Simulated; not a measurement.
# Amorphous P2O5: valence band and core levels, part 2 of 7

Aim: make a small model of amorphous P2O5 and see how disorder spreads its core levels and valence spectrum.

DFT, PBEsol, plane-wave PAW, default files, scalar-relativistic.

So far: Starting point; Relaxation.

## (3) Dynamics at 2200 K

A short run with the thermostat set to 2200 K, starting from rest and too brief to equilibrate, lets the random network rearrange; the cutoff and mesh are cut down, since only a plausible structure is wanted. It starts from the last accepted geometry of the run before, which hadn't met its force target.

Contents of input.yaml:

```yaml
crystal:
  lattice:
    - [7.4285031049, 0.0, 0.0]
    - [0.0, 7.4285031049, 0.0]
    - [0.0, 0.0, 7.4285031049]
  atoms:
    - { symbol: P, position: [0.91858547, 0.49139038, 1.00771958] }
    - { symbol: P, position: [-0.09327182, 0.77618666, 0.3188178] }
    - { symbol: P, position: [0.75109991, 0.20388549, 0.88553978] }
    - { symbol: P, position: [0.53231222, 0.87418271, 0.40802137] }
    - { symbol: P, position: [0.45293365, 0.91967761, 0.97109807] }
    - { symbol: P, position: [0.26608779, 0.55472953, 0.58294571] }
    - { symbol: P, position: [0.59447347, 0.31565592, 0.53430307] }
    - { symbol: P, position: [0.19394863, 0.17556363, 1.07285491] }
    - { symbol: O, position: [0.89891044, 0.60039902, 0.84609401] }
    - { symbol: O, position: [-0.05880202, 0.74145907, 0.50757332] }
    - { symbol: O, position: [0.78192281, 0.34931412, 0.45879135] }
    - { symbol: O, position: [0.35840114, 0.78285247, 0.37873943] }
    - { symbol: O, position: [0.61919218, 1.07083014, 0.98522016] }
    - { symbol: O, position: [0.28302674, 0.11610388, 0.89536127] }
    - { symbol: O, position: [0.08386023, 0.35656564, 1.01869648] }
    - { symbol: O, position: [0.75426407, 0.36152694, 0.05415263] }
    - { symbol: O, position: [0.94375083, 0.62883301, 0.17514807] }
    - { symbol: O, position: [0.57937325, 0.00898324, 0.54320311] }
    - { symbol: O, position: [0.45672512, 0.49713071, 0.5118793] }
    - { symbol: O, position: [0.69149449, -0.17995712, 0.2754349] }
    - { symbol: O, position: [0.12902128, 0.40883445, 0.48441455] }
    - { symbol: O, position: [0.49122952, 0.8036716, 0.8124439] }
    - { symbol: O, position: [0.60384252, 0.31248032, 0.74858931] }
    - { symbol: O, position: [0.29585355, 0.20054215, 0.23789423] }
    - { symbol: O, position: [0.23574211, 0.57801403, 0.7752504] }
    - { symbol: O, position: [0.04103209, 1.01003727, 1.08234457] }
    - { symbol: O, position: [0.00939018, 0.95988033, 0.27350678] }
    - { symbol: O, position: [0.98890946, 0.37361161, 0.59400123] }
kpoints:
  mp_grid: { grid: [1, 1, 1] }
scf:
  occupations: { method: fermi_dirac, width: 0.1 }
  n_extra_bands: 20
hamiltonian:
  xc: pbesol
  pseudopotentials: { kind: paw }
output:
  forces: true
basis:
  ecutwfc: 320
md:
  timestep: 1.5
  n_steps: 150
  ensemble: nvt_langevin
  temperature: 2200
  seed: 0
```

Run with:

```bash
> dft run input.yaml --threads 8 --pin off --max-ram 40960MiB --backend cuda --events-out ev --progress --plain --runs-dir out
```

Numbers of over 12 decimals in the logs are rounded to 6 here.

What it wrote:

```text
Warning: md: disabling space-group detection — thermal motion breaks the input geometry's symmetry, so no spatial operation reduces the k-mesh or symmetrises the density; time reversal is kept, so that k and −k are solved as one point where they differ and the mesh holds both, and exact exchange and, on two spinor components, a DFT+U term hold to it where the run has them: on two components no moment then forms, and  [...]
[...]
Crystal: 28 atoms, lattice volume = 409.925 Å³
Basis set: ecut = 320 eV, 5377 PW (Γ), exchange–correlation on 90×90×90 points (8 copies of the dense FFT grid, shifted against one another)
Bands: 100, of which v1, the nominal top of the filled ones, is band 80 counted from 1 (79 counted from 0)
Symmetry: 1 space group operations
k-points: 1
[...]
SCF iter   1: F=—  HF=-17119.245417 eV  |F-HF|=—  |Δ(HF+E_count)|=         —  Δρ=2.24e-2  dr2=1.55e0  ethr=1.77e-3  ⟨swp⟩=8.0  Hψ=529  notcnv=0  defer=10
[...]
SCF iter   2: F=—  HF=-17119.240590 eV  |F-HF|=—  |Δ(HF+E_count)|=   4.83e-3  Δρ=2.37e-2  dr2=3.19e0  ethr=9.67e-4  ⟨swp⟩=4.0  Hψ=214  notcnv=0  defer=10
[...]
SCF iter  14: F=-17118.986580 eV  HF=-17118.986580 eV  |F-HF|=1.03e-8  |Δ(HF+E_count)|=   1.82e-8  Δρ=1.85e-6  dr2=1.75e-8  ethr=1.75e-11  ⟨swp⟩=5.0  Hψ=329  notcnv=0
SCF 1 converged in 14 iterations: F = -17118.986580 eV  dr2 = 1.75e-8
[...]
md step     0: t =     0.00 fs  T =     0.0 K  F+E_penalty+E_count = -17118.98657970 eV  E_kin = 0.000000 eV  (14 SCF iters)
[...]
SCF 2 converged in 9 iterations: F = -17118.989769 eV  dr2 = 2.44e-8
md step     1: t =     1.50 fs  T =    71.3 K  F+E_penalty+E_count = -17118.98976923 eV  E_kin = 0.258132 eV  (9 SCF iters)
[...]
SCF 4 converged in 10 iterations: F = -17119.005670 eV  dr2 = 1.75e-8
[...]
md step     4: t =     6.00 fs  T =   304.8 K  F+E_penalty+E_count = -17118.99455922 eV  E_kin = 1.103127 eV  (11 SCF iters)
[... from here on, the SCF cycles and remarks between the steps are left out ...]
md step     7: t =    10.50 fs  T =   446.6 K  F+E_penalty+E_count = -17118.85969157 eV  E_kin = 1.616443 eV  (10 SCF iters)
md step    10: t =    15.00 fs  T =   574.4 K  F+E_penalty+E_count = -17118.57644907 eV  E_kin = 2.079029 eV  (12 SCF iters)
md step    13: t =    19.50 fs  T =   602.7 K  F+E_penalty+E_count = -17118.46992970 eV  E_kin = 2.181163 eV  (9 SCF iters)
md step    16: t =    24.00 fs  T =   629.1 K  F+E_penalty+E_count = -17118.47602018 eV  E_kin = 2.276733 eV  (10 SCF iters)
md step    19: t =    28.50 fs  T =   865.3 K  F+E_penalty+E_count = -17118.84307730 eV  E_kin = 3.131671 eV  (10 SCF iters)
md step    22: t =    33.00 fs  T =   926.6 K  F+E_penalty+E_count = -17118.53861257 eV  E_kin = 3.353802 eV  (11 SCF iters)
md step    25: t =    37.50 fs  T =   714.6 K  F+E_penalty+E_count = -17117.98848606 eV  E_kin = 2.586440 eV  (10 SCF iters)
md step    27: t =    40.50 fs  T =   802.9 K  F+E_penalty+E_count = -17118.25535321 eV  E_kin = 2.906023 eV  (8 SCF iters)
md step    28: t =    42.00 fs  T =   931.7 K  F+E_penalty+E_count = -17118.36572420 eV  E_kin = 3.372197 eV  (8 SCF iters)
md step    29: t =    43.50 fs  T =  1028.4 K  F+E_penalty+E_count = -17118.33194941 eV  E_kin = 3.721971 eV  (8 SCF iters)
md step    30: t =    45.00 fs  T =  1056.8 K  F+E_penalty+E_count = -17118.20903501 eV  E_kin = 3.824779 eV  (11 SCF iters)
md step    31: t =    46.50 fs  T =  1185.0 K  F+E_penalty+E_count = -17118.01760009 eV  E_kin = 4.288801 eV  (8 SCF iters)
md step    32: t =    48.00 fs  T =  1189.4 K  F+E_penalty+E_count = -17117.81947260 eV  E_kin = 4.304762 eV  (9 SCF iters)
md step    33: t =    49.50 fs  T =  1213.5 K  F+E_penalty+E_count = -17117.70729098 eV  E_kin = 4.392123 eV  (9 SCF iters)
md step    34: t =    51.00 fs  T =  1290.5 K  F+E_penalty+E_count = -17117.69122434 eV  E_kin = 4.670694 eV  (9 SCF iters)
md step    35: t =    52.50 fs  T =  1349.1 K  F+E_penalty+E_count = -17117.69695047 eV  E_kin = 4.882877 eV  (9 SCF iters)
md step    36: t =    54.00 fs  T =  1341.8 K  F+E_penalty+E_count = -17117.64239517 eV  E_kin = 4.856440 eV  (9 SCF iters)
md step    37: t =    55.50 fs  T =  1179.6 K  F+E_penalty+E_count = -17117.52126244 eV  E_kin = 4.269327 eV  (10 SCF iters)
md step    38: t =    57.00 fs  T =  1094.8 K  F+E_penalty+E_count = -17117.34527216 eV  E_kin = 3.962546 eV  (9 SCF iters)
md step    39: t =    58.50 fs  T =  1073.3 K  F+E_penalty+E_count = -17117.16526238 eV  E_kin = 3.884593 eV  (10 SCF iters)
md step    40: t =    60.00 fs  T =  1036.0 K  F+E_penalty+E_count = -17117.01149269 eV  E_kin = 3.749461 eV  (11 SCF iters)
md step    41: t =    61.50 fs  T =  1112.0 K  F+E_penalty+E_count = -17116.87342681 eV  E_kin = 4.024773 eV  (9 SCF iters)
md step    42: t =    63.00 fs  T =  1123.0 K  F+E_penalty+E_count = -17116.80370358 eV  E_kin = 4.064603 eV  (10 SCF iters)
md step    43: t =    64.50 fs  T =  1073.8 K  F+E_penalty+E_count = -17116.82701210 eV  E_kin = 3.886518 eV  (10 SCF iters)
md step    44: t =    66.00 fs  T =  1163.8 K  F+E_penalty+E_count = -17116.90868459 eV  E_kin = 4.212015 eV  (10 SCF iters)
md step    45: t =    67.50 fs  T =  1164.2 K  F+E_penalty+E_count = -17117.03693594 eV  E_kin = 4.213501 eV  (11 SCF iters)
[...]
SCF iter   1: F=—  HF=-17117.160729 eV  |F-HF|=—  |Δ(HF+E_count)|=         —  Δρ=1.14e-3  dr2=2.93e-3  ethr=1.38e-4  ⟨swp⟩=5.0  Hψ=224  notcnv=0  defer=8
[...]
SCF iter   9: F=-17117.160482 eV  HF=-17117.160482 eV  |F-HF|=1.02e-8  |Δ(HF+E_count)|=  2.58e-10  Δρ=2.14e-6  dr2=1.78e-8  ethr=1.75e-11  ⟨swp⟩=5.0  Hψ=350  notcnv=0
SCF 47 converged in 9 iterations: F = -17117.160482 eV  dr2 = 1.78e-8
[...]
md step    46: t =    69.00 fs  T =  1352.4 K  F+E_penalty+E_count = -17117.16048169 eV  E_kin = 4.894830 eV  (9 SCF iters)
[...]
SCF iter   1: F=—  HF=-17117.242692 eV  |F-HF|=—  |Δ(HF+E_count)|=         —  Δρ=1.93e-3  dr2=1.54e-2  ethr=1.83e-5  ⟨swp⟩=5.0  Hψ=289  notcnv=0  defer=8
[...]
SCF iter   2: F=—  HF=-17117.241262 eV  |F-HF|=—  |Δ(HF+E_count)|=   1.43e-3  Δρ=6.21e-4  dr2=9.60e-4  ethr=9.63e-6  ⟨swp⟩=2.0  Hψ=182  notcnv=0  defer=8
[...]
SCF iter   5: F=—  HF=-17117.241725 eV  |F-HF|=—  |Δ(HF+E_count)|=   2.15e-4  Δρ=7.28e-5  dr2=2.31e-5  ethr=5.60e-8  ⟨swp⟩=2.0  Hψ=144  notcnv=0  defer=8
[...]
SCF iter   9: F=—  HF=-17117.242075 eV  |F-HF|=—  |Δ(HF+E_count)|=   3.46e-8  Δρ=1.18e-5  dr2=5.36e-7  ethr=7.74e-10  ⟨swp⟩=2.0  Hψ=93  notcnv=0  defer=8
[...]
SCF iter  11: F=—  HF=-17117.242075 eV  |F-HF|=—  |Δ(HF+E_count)|=   2.04e-9  Δρ=3.92e-6  dr2=5.98e-8  ethr=9.53
```

Wall time 31 s (1 × NVIDIA GB200 with 8 threads of Arm Neoverse V2, shared host); peak memory 1 GiB.

Rows from the run:

| time (fs) | T (K) | potential (meV/atom) |
| --- | --- | --- |
| 0.0 | 0 | 0.0 |
| 15.0 | 574 | 14.6 |
| 30.0 | 907 | 4.2 |
| 45.0 | 1057 | 27.8 |
| 60.0 | 1036 | 70.5 |
| 75.0 | 1581 | 53.6 |
| 90.0 | 1940 | 14.7 |
| 105.0 | 2272 | 24.1 |
| 120.0 | 1777 | 78.2 |
| 135.0 | 2131 | 2.6 |
| 150.0 | 2783 | -16.9 |
| 165.0 | 2417 | 45.3 |
| 180.0 | 2523 | 28.1 |
| 195.0 | 2484 | 30.9 |
| 210.0 | 2262 | 75.1 |
| 225.0 | 2281 | 141.7 |

Mean square displacement at the end: P 0.77 Å², O 1.7 Å².

Positions (Å) and forces (eV/Å) at 225.0 fs:

```xyz
28
Lattice="7.429 0.000 0.000 0.000 7.429 0.000 0.000 0.000 7.429" Properties=species:S:1:pos:R:3:forces:R:3 pbc="T T T"
P     7.117    4.582    7.290   -3.056   -0.116   -0.906
P    -0.470    5.602    2.586    1.576    5.694    4.093
P     5.924    1.968    5.994    2.293   -0.080    0.225
P     4.175    6.503    2.080   -5.562   -0.264   -1.560
P     4.289    7.001    6.132   -2.747   -1.083    2.464
P     3.740    4.804    4.513   -3.223    3.717    1.159
P     4.563    1.924    3.004    1.883    0.352    3.484
P     1.433    1.965    6.872   -2.740    2.037   -1.544
O     6.397    5.533    6.416    1.487    0.460    0.788
O    -1.106    4.705    3.558    0.846   -0.263   -0.786
O     5.068    2.649    1.861    0.653   -0.174   -1.015
O     3.460    5.684    3.249   -0.951   -1.322   -3.318
O     5.316    8.053    6.632    0.115    2.143    2.114
O     2.648    2.475    6.266    1.562   -0.793   -1.626
O     0.712    3.554    7.107    3.060   -1.782   -0.613
O     5.794    3.308   -0.433   -1.031   -3.886   -2.665
O     7.596    5.159    1.277   -1.371   -3.253   -4.682
O     3.788    0.631    2.834   -0.695    0.685    0.029
O     4.363    3.523    3.978   -1.459   -0.917    1.636
O     5.580   -0.615    2.325    6.779   -1.323    0.111
O     1.408    2.434    3.699    0.092   -0.483   -0.482
O     4.659    6.409    4.813    2.991   -0.889   -0.007
O     5.578    1.339    4.513   -2.673    3.234   -2.679
O     1.307    1.136    0.602   -0.434   -1.359    1.598
O     2.592    5.298    5.423    1.893   -3.076   -0.699
O    -0.056    8.870    5.773    3.309    2.015    2.070
O     0.684    6.596    2.690   -1.322   -0.284    2.170
O     9.146    1.399    3.123   -1.273    1.011    0.642
```

From the last frames. The pair distribution g(r) by r; read off at these points:

| r (Å) | O–O | O–P | P–P |
| --- | --- | --- | --- |
| 0.03 | 0 | 0 | 0 |
| 0.16 | 0 | 0 | 0 |
| 0.29 | 0 | 0 | 0 |
| 0.42 | 0 | 0 | 0 |
| 0.62 | 0 | 0 | 0 |
| 0.75 | 0 | 0 | 0 |
| 0.88 | 0 | 0 | 0 |
| 1.01 | 0 | 0 | 0 |
| 1.14 | 0 | 0 | 0 |
| 1.27 | 1.17 | 0 | 0 |
| 1.40 | 0 | 1.20 | 0 |
| 1.53 | 0 | 8.23 | 0 |
| 1.72 | 0 | 2.64 | 0 |
| 1.85 | 0 | 1.94 | 0 |
| 1.98 | 0 | 0.200 | 0 |
| 2.11 | 0.703 | 0 | 0 |
| 2.24 | 1.81 | 0 | 0 |
| 2.37 | 2.73 | 0 | 0 |
| 2.50 | 2.00 | 0.188 | 0 |
| 2.70 | 1.38 | 0.485 | 0 |
| 2.76 | 1.60 | 0.462 | 0.257 |
| 2.83 | 0.981 | 0.638 | 2.21 |
| 2.96 | 1.40 | 0.538 | 2.69 |
| 3.09 | 0.691 | 0.452 | 2.88 |
| 3.22 | 0.939 | 0.379 | 1.33 |
| 3.35 | 1.09 | 1.33 | 2.45 |
| 3.48 | 0.674 | 1.36 | 0 |
| 3.67 | 0.488 | 1.37 | 0.291 |
| 3.80 | 0.911 | 2.28 | 0.678 |
| 3.93 | 0.913 | 1.32 | 1.01 |
| 4.06 | 1.08 | 1.26 | 0.713 |
| 4.19 | 1.09 | 0.825 | 0.558 |
| 4.26 | 1.33 | 0.865 | 0.541 |
| 4.32 | 0.890 | 0.944 | 0.210 |
| 4.45 | 1.12 | 1.03 | 1.29 |
| 4.58 | 0.941 | 0.653 | 0.747 |
| 4.78 | 0.687 | 1.15 | 1.55 |
| 4.91 | 0.912 | 0.488 | 1.30 |
| 5.04 | 1.30 | 1.22 | 0.309 |
| 5.17 | 0.869 | 1.28 | 2.06 |

Beyond half the shortest lattice vector, 3.7 Å, g(r) counts periodic images.

This step gave:

- free energy: -17115.0184 eV
- energy at zero smearing: -17114.8517 eV
- smearing term TS: 0.3334 eV
- Fermi energy: 3.308 eV
- symmetry operations: 1

[end of part 2 of 7]

[Logs are printed without paths, hosts, clocks, repeated set-up lines and the standing remarks that a program may print on its own settings, such as how far it seeks lower states.]

[Hosts, paths, dates, database ids (printed as entryN), source tags and the programs' standing remarks are cut or masked in the printed files.]

[Maps of the electrostatic potential energy from the program leave out the sawtooth potential of an applied field or a dipole correction, so their vacuum need not be flat; work functions include it.]
